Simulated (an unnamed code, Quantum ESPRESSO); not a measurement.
# Ti2CS2 MXene, 1 layer: response to a perpendicular field, part 2 of 6

How does Ti2CS2 MXene, 1 layer respond to a gate-like field without added charge?

Quantum ESPRESSO 7.5; plane-wave DFT, RPBE, GBRV ultrasoft pseudopotentials made under PBE; geometry and cross-check by the unnamed code with PAW datasets.

So far: Starting point; Geometry from the unnamed code.

## Step 3: Ground state: no field

The zero-field run is the reference. tefield and dipfield are on already, so that all runs share k-points and boundary.

Level of this step: plane-wave DFT, RPBE, GBRV ultrasoft pseudopotentials made under PBE (Quantum ESPRESSO 7.5). input_dft overrides the functional of the files.

f0.in

```
&control
  prefix = 'f0'
  outdir = './out'
  pseudo_dir = './pseudo'
  calculation = 'scf'
  tprnfor = .true.
  tefield = .true.
  dipfield = .true.
/
&system
  ibrav = 0
  nat = 5
  ntyp = 3
  ecutwfc = 40
  ecutrho = 200
  input_dft = 'rpbe'
  occupations = 'smearing'
  smearing = 'fd'
  degauss = 0.004
  edir = 3
  emaxpos = 0.97
  eopreg = 0.04
  eamp = 0.0
/
&electrons
  conv_thr = 1e-09
  mixing_beta = 0.4
  electron_maxstep = 120
  mixing_mode = 'plain'
/
ATOMIC_SPECIES
  S   32.0600  s_pbe_v1.4.uspp.F.UPF
  Ti  47.8670  ti_pbe_v1.4.uspp.F.UPF
  C   12.0110  c_pbe_v1.2.uspp.F.UPF
CELL_PARAMETERS angstrom
  3.19744416260169 0.00000000000000 -0.00000000000000
  -1.59872208130084 2.76906787199532 -0.00000000000000
  -0.00000000000000 -0.00000000000000 22.90849201660000
ATOMIC_POSITIONS crystal
  S   0.333333333333 0.666666666667 0.379582539892
  Ti  0.666666666667 0.333333333333 0.446924503533
  C   -0.000000000000 -0.000000000000 0.500000010661
  Ti  0.333333333333 0.666666666667 0.553075504251
  S   0.666666666667 0.333333333333 0.620417441663
K_POINTS automatic
  12 12 1 0 0 0
```

Launch:

```bash
$ OMP_NUM_THREADS=1 mpirun -n 4 pw.x -nk 4 -in f0.in > f0.out
```

What it wrote:

```text
Program PWSCF v.7.5 starts
[citation notice left out]

     Parallel version (MPI & OpenMP), running on       4 processor cores
     Number of MPI processes:                 4
     Threads/MPI process:                     1

     MPI processes distributed on     1 nodes
[...]
Current dimensions of program PWSCF are:
     Max number of different atomic species (ntypx) = 10
     Max number of k-points (npk) =  40000
     Max angular momentum in pseudopotentials (lmaxx) =  4
     Presently no symmetry can be used with electric field

     IMPORTANT: XC functional enforced from input :
     Exchange-correlation= RPBE
                           (   1   4  44   4   0   0   0)
     Any further DFT definition will be discarded
     Please, verify this is what you really want

     K-points division:     npool     =       4
     Subspace diagonalization in iterative solution of the eigenvalue problem:
     a serial algorithm will be used

     G-vector sticks info
     --------------------
     sticks:   dense  smooth     PW     G-vecs:    dense   smooth      PW
     Sum         499     397    139                65397    46531    9179

     Using Slab Decomposition

     bravais-lattice index     =            0
     lattice parameter (alat)  =       6.0423  a.u.
     unit-cell volume          =    1368.7675 (a.u.)^3
     number of atoms/cell      =            5
     number of atomic types    =            3
     number of electrons       =        40.00
     number of Kohn-Sham states=           24
     kinetic-energy cutoff     =      40.0000  Ry
     charge density cutoff     =     200.0000  Ry
     scf convergence threshold =      1.0E-09
     mixing beta               =       0.4000
     number of iterations used =            8  plain     mixing
     Exchange-correlation= RPBE
                           (   1   4  44   4   0   0   0)

     celldm(1)=   6.042294  celldm(2)=   0.000000  celldm(3)=   0.000000
     celldm(4)=   0.000000  celldm(5)=   0.000000  celldm(6)=   0.000000

     crystal axes: (cart. coord. in units of alat)
               a(1) = (   1.000000   0.000000  -0.000000 )
               a(2) = (  -0.500000   0.866025  -0.000000 )
               a(3) = (  -0.000000  -0.000000   7.164626 )

     reciprocal axes: (cart. coord. in units 2 pi/alat)
               b(1) = (  1.000000  0.577350  0.000000 )
               b(2) = (  0.000000  1.154701  0.000000 )
               b(3) = (  0.000000  0.000000  0.139575 )

     PseudoPot. # 1 for S  read from file:
     ./pseudo/s_pbe_v1.4.uspp.F.UPF
     Pseudo is Ultrasoft + core correction, Zval =  6.0
     Generated by new atomic code, or converted to UPF format
     Using radial grid of  907 points,  6 beta functions with:
                l(1) =   0
                l(2) =   0
                l(3) =   1
                l(4) =   1
                l(5) =   2
                l(6) =   2
     Q(r) pseudized with  8 coefficients,  rinner =    1.300   1.300   1.300
                                                       1.300   1.300

     PseudoPot. # 2 for Ti read from file:
     ./pseudo/ti_pbe_v1.4.uspp.F.UPF
     Pseudo is Ultrasoft + core correction, Zval = 12.0
     Generated by new atomic code, or converted to UPF format
     Using radial grid of  851 points,  6 beta functions with:
                l(1) =   0
                l(2) =   0
                l(3) =   1
                l(4) =   1
                l(5) =   2
                l(6) =   2
     Q(r) pseudized with  6 coefficients,  rinner =    1.000   1.000   1.000
                                                       1.000   1.000

     PseudoPot. # 3 for C  read from file:
     ./pseudo/c_pbe_v1.2.uspp.F.UPF
     Pseudo is Ultrasoft + core correction, Zval =  4.0
     Generated by new atomic code, or converted to UPF format
     Using radial grid of  721 points,  4 beta functions with:
                l(1) =   0
                l(2) =   0
                l(3) =   1
                l(4) =   1
     Q(r) pseudized with  8 coefficients,  rinner =    1.100   1.100   1.100

     atomic species   valence    mass     pseudopotential
     S                 6.00    32.06000     S ( 1.00)
     Ti               12.00    47.86700     Ti( 1.00)
     C                 4.00    12.01100     C ( 1.00)

     No symmetry found

   Cartesian axes

     site n.     atom                  positions (alat units)
         1        S      tau(   1) = (  -0.0000000   0.5773503   2.7195670  )
         2        Ti     tau(   2) = (   0.5000000   0.2886751   3.2020470  )
         3        C      tau(   3) = (   0.0000000  -0.0000000   3.5823131  )
         4        Ti     tau(   4) = (  -0.0000000   0.5773503   3.9625792  )
         5        S      tau(   5) = (   0.5000000   0.2886751   4.4450590  )

     number of k points=    74  Fermi-Dirac smearing, width (Ry)=  0.0040
                       cart. coord. in units 2pi/alat
        k(    1) = (   0.0000000   0.0000000   0.0000000), wk =   0.0138889
        k(    2) = (   0.0000000   0.0962250   0.0000000), wk =   0.0277778
        k(    3) = (   0.0000000   0.1924501   0.0000000), wk =   0.0277778
        k(    4) = (   0.0000000   0.2886751   0.0000000), wk =   0.0277778
        k(    5) = (   0.0000000   0.3849002   0.0000000), wk =   0.0277778
        k(    6) = (   0.0000000   0.4811252   0.0000000), wk =   0.0277778
        k(    7) = (   0.0000000  -0.5773503   0.0000000), wk =   0.0138889
        k(    8) = (   0.0833333   0.0481125   0.0000000), wk =   0.0277778
        k(    9) = (   0.0833333   0.1443376   0.0000000), wk =   0.0277778
        k(   10) = (   0.0833333   0.2405626   0.0000000), wk =   0.0277778
[...]
k(   74) = (  -0.5000000  -0.8660254   0.0000000), wk =   0.0138889

     Dense  grid:    65397 G-vectors     FFT dimensions: (  27,  27, 200)

     Smooth grid:    46531 G-vectors     FFT dimensions: (  25,  25, 180)

     Check: negative core charge=   -0.000002

     Initial potential from superposition of free atoms

     starting charge      37.9998, renormalised to      40.0000

     negative rho (up, down):  7.077E-03 0.000E+00

     Adding external electric field

     Computed dipole along edir(3) :
        Dipole                0.0000 Ry au,          0.0000 Debye
        Dipole field          0.0000 Ry au,

        Potential amp.       -0.0000 Ry
        Total length         41.5591 bohr

     Starting wfcs are   32 randomized atomic wfcs

[...]
total energy              =    -298.72128916 Ry
     estimated scf accuracy    <       0.00039355 Ry

     iteration # 14     ecut=    40.00 Ry     beta= 0.40
[...]
c_bands:  2 eigenvalues not converged
[...]
negative rho (up, down):  6.032E-03 0.000E+00

[...]
Dipole                0.0015 Ry au,          0.0038 Debye
[...]
total energy              =    -298.72123517 Ry
     estimated scf accuracy    <       0.00063058 Ry

     iteration # 15     ecut=    40.00 Ry     beta= 0.40
[...]
negative rho (up, down):  5.970E-03 0.000E+00

[...]
Dipole                0.0004 Ry au,          0.0009 Debye
[...]
total energy              =    -298.72128184 Ry
     estimated scf accuracy    <       0.00006047 Ry

     iteration # 16     ecut=    40.00 Ry     beta= 0.40
[...]
negative rho (up, down):  6.006E-03 0.000E+00

[...]
Dipole               -0.0002 Ry au,         -0.0006 Debye
[...]
total energy              =    -298.72128989 Ry
     estimated scf accuracy    <       0.00001073 Ry

     iteration # 17     ecut=    40.00 Ry     beta= 0.40
[...]
negative rho (up, down):  6.025E-03 0.000E+00

[...]
Dipole               -0.0001 Ry au,         -0.0002 Debye
[...]
total energy              =    -298.72128990 Ry
     estimated scf accuracy    <       0.00001362 Ry

     iteration # 18     ecut=    40.00 Ry     beta= 0.40
[...]
negative rho (up, down):  6.030E-03 0.000E+00

[...]
Dipole                0.0001 Ry au,          0.0002 Debye
[...]
total energy              =    -298.72128884 Ry
     estimated scf accuracy    <       0.00000598 Ry

     iteration # 19     ecut=    40.00 Ry     beta= 0.40
[...]
negative rho (up, down):  6.030E-03 0.000E+00

[...]
Dipole               -0.0000 Ry au,         -0.0000 Debye
[...]
total energy              =    -298.72129008 Ry
     estimated scf accuracy    <       0.00000053 Ry

     iteration # 20     ecut=    40.00 Ry     beta= 0.40
[...]
negative rho (up, down):  6.031E-03 0.000E+00

[...]
Dipole               -0.0000 Ry au,         -0.0000 Debye
[...]
total energy              =    -298.72129015 Ry
     estimated scf accuracy    <       0.00000010 Ry

     iteration # 21     ecut=    40.00 Ry     beta= 0.40
[...]
negative rho (up, down):  6.031E-03 0.000E+00

[...]
Dipole                0.0000 Ry au,          0.0000 Debye
[...]
total energy              =    -298.72129017 Ry
     estimated scf accuracy    <          4.1E-09 Ry

     iteration # 22     ecut=    40.00 Ry     beta= 0.40
[...]
negative rho (up, down):  6.031E-03 0.000E+00

[...]
Dipole                0.0000 Ry au,          0.0000 Debye
[...]
total energy              =    -298.72129017 Ry
     estimated scf accuracy    <          4.8E-09 Ry

     iteration # 23     ecut=    40.00 Ry     beta= 0.40
[...]
negative rho (up, down):  6.032E-03 0.000E+00

[...]
Dipole               -0.0000 Ry au,         -0.0000 Debye
[...]
End of self-consistent calculation

          k = 0.0000 0.0000 0.0000 (  5751 PWs)   bands (ev):

   -57.0281 -56.9922 -33.3703 -33.1540 -33.1540 -33.1456 -33.1245 -33.1245
   -13.3889 -13.1377 -10.5457  -5.1115  -2.9646  -2.6287  -2.6287  -0.9316
    -0.9316  -0.8571   0.7086   0.7086   0.9379   0.9717   0.9717   1.8946

          k = 0.0000 0.0962 0.0000 (  5795 PWs)   bands (ev):

   -57.0257 -56.9909 -33.3651 -33.1801 -33.1594 -33.1403 -33.1352 -33.1264
   -13.2929 -13.0594 -10.5046  -4.9864  -3.2734  -2.5900  -2.3530  -1.5578
    -0.9502  -0.5759  -0.0633   0.2154   0.7706   1.3232   1.4197   1.9316

          k = 0.0000 0.1925 0.0000 (  5815 PWs)   bands (ev):

   -57.0191 -56.9874 -33.3520 -33.2298 -33.1783 -33.1735 -33.1324 -33.1321
   -13.0203 -12.8358 -10.3887  -4.6317  -3.6501  -2.5028  -2.4016  -2.0699
    -1.3166  -1.0458  -0.6271  -0.2670   0.4546   1.4740   1.6514   2.1163

          k = 0.0000 0.2887 0.0000 (  5835 PWs)   bands (ev):

   -57.0098 -56.9830 -33.3422 -33.2910 -33.2221 -33.1916 -33.1417 -33.1336
   -12.6193 -12.5032 -10.2145  -4.1700  -3.8786  -3.2383  -2.6384  -2.4515
    -1.9945  -1.2225  -0.9689  -0.5342   0.0472   1.6530   1.8191   2.3232

          k = 0.0000 0.3849 0.0000 (  5844 PWs)   bands (ev):

   -56.9999 -56.9791 -33.3672 -33.3383 -33.2391 -33.2090 -33.1515 -33.1396
   -12.1789 -12.1303  -9.9992  -4.4452  -3.8373  -3.7161  -3.4109  -2.5067
    -2.2409  -1.3605  -1.2580  -0.6256  -0.2945   1.8977   1.9476   2.5810

          k = 0.0000 0.4811 0.0000 (  5856 PWs)   bands (ev):

   -56.9918 -56.9771 -33.4079 -33.3686 -33.2283 -33.2215 -33.1590 -33.1485
   -11.8315 -11.8213  -9.7776  -5.1528  -4.4142  -3.8655  -2.9602  -2.6072
    -2.5330  -1.4414  -1.4405  -0.6092  -0.4901   1.9038   2.2408   2.6669

[...]
the Fermi energy is    -0.1701 ev

!    total energy              =    -298.72129017 Ry
     estimated scf accuracy    <          9.4E-11 Ry
     smearing contrib. (-TS)   =      -0.00054429 Ry
     internal energy E=F+TS    =    -298.72074588 Ry

     The total energy is F=E-TS. E is the sum of the following terms:
     one-electron contribution =   -2469.78241999 Ry
     hartree contribution      =    1235.61976877 Ry
     xc contribution           =     -56.78715352 Ry
     ewald contribution        =     992.22905886 Ry
     electric field correction =       0.00000000 Ry

     convergence has been achieved in  23 iterations

     negative rho (up, down):  6.032E-03 0.000E+00

     Forces acting on atoms (cartesian axes, Ry/au):

     atom    1 type  1   force =    -0.00000001    0.00000005   -0.00610619
     atom    2 type  2   force =     0.00000001   -0.00000005   -0.00139957
     atom    3 type  3   force =    -0.00000001   -0.00000000    0.00000041
     atom    4 type  2   force =     0.00000006    0.00000004    0.00139894
     atom    5 type  1   force =    -0.00000005   -0.00000005    0.00610640

     Total force =     0.008859     Total SCF correction =     0.000036

[...]
=------------------------------------------------------------------------------=
   JOB DONE.
=------------------------------------------------------------------------------=
[...]
[key lines of the parts left out:]
Dipole field         -0.0000 Ry au,
```

Read from the output:

| Item | Value |
| --- | --- |
| free energy | -4064.3102 eV |
| energy at zero smearing | -4064.3065 eV |
| Fermi energy | -0.1701 eV |
| dipole along the normal | 0 e·Å |
| valence top, on the run's zero | 0.7086 eV |
| conduction bottom, on the run's zero | -0.5459 eV |

By band count these two levels touch or overlap: there is no gap, and they are no band edges.

The run needed 23 iterations to bring the estimated error under 1e-09 Ry; the largest force on any atom, held or free, is 0.16 eV/Å.

## Step 4: Potential by pp.x

The vacuum level is read from the electrostatic potential (plot_num = 11), averaged over planes.

f0.pot.in

```
&inputpp
  prefix = 'f0'
  outdir = './out'
  filplot = 'f0.pot.dat'
  plot_num = 11
/
```

Launch:

```bash
$ OMP_NUM_THREADS=1 mpirun -n 4 pp.x -in f0.pot.in > f0.pot.out
```

Read from the output:

```
work function of the upper face                                       : 6.084 eV
slope of the potential above                                          : 2.25e-5 eV/Å
upper vacuum line continued to the top atoms, over the Fermi level    : 6.084 eV
work function of the lower face                                       : 6.084 eV
slope of the potential below                                          : -1.64e-5 eV/Å
lower vacuum line continued to the bottom atoms, over the Fermi level : 6.084 eV
```

The vacuum is flat to 0.1 meV/Å, so its level is well defined. Inside the slab the curve depends on the local part of the pseudopotentials; only the vacuum level has a meaning of its own.

(Continued in part 3 of 6.)

[Logs are printed without paths, hosts, clocks, repeated set-up lines and the standing remarks that a program may print on its own settings, such as how far it seeks lower states.]

[Hosts, paths, dates, database ids (printed as entryN), source tags and the programs' standing remarks are cut or masked in the printed files.]

[Maps of the electrostatic potential energy from the unnamed code leave out the sawtooth potential of an applied field or a dipole correction, so their vacuum need not be flat; planar profiles and work functions include it.]
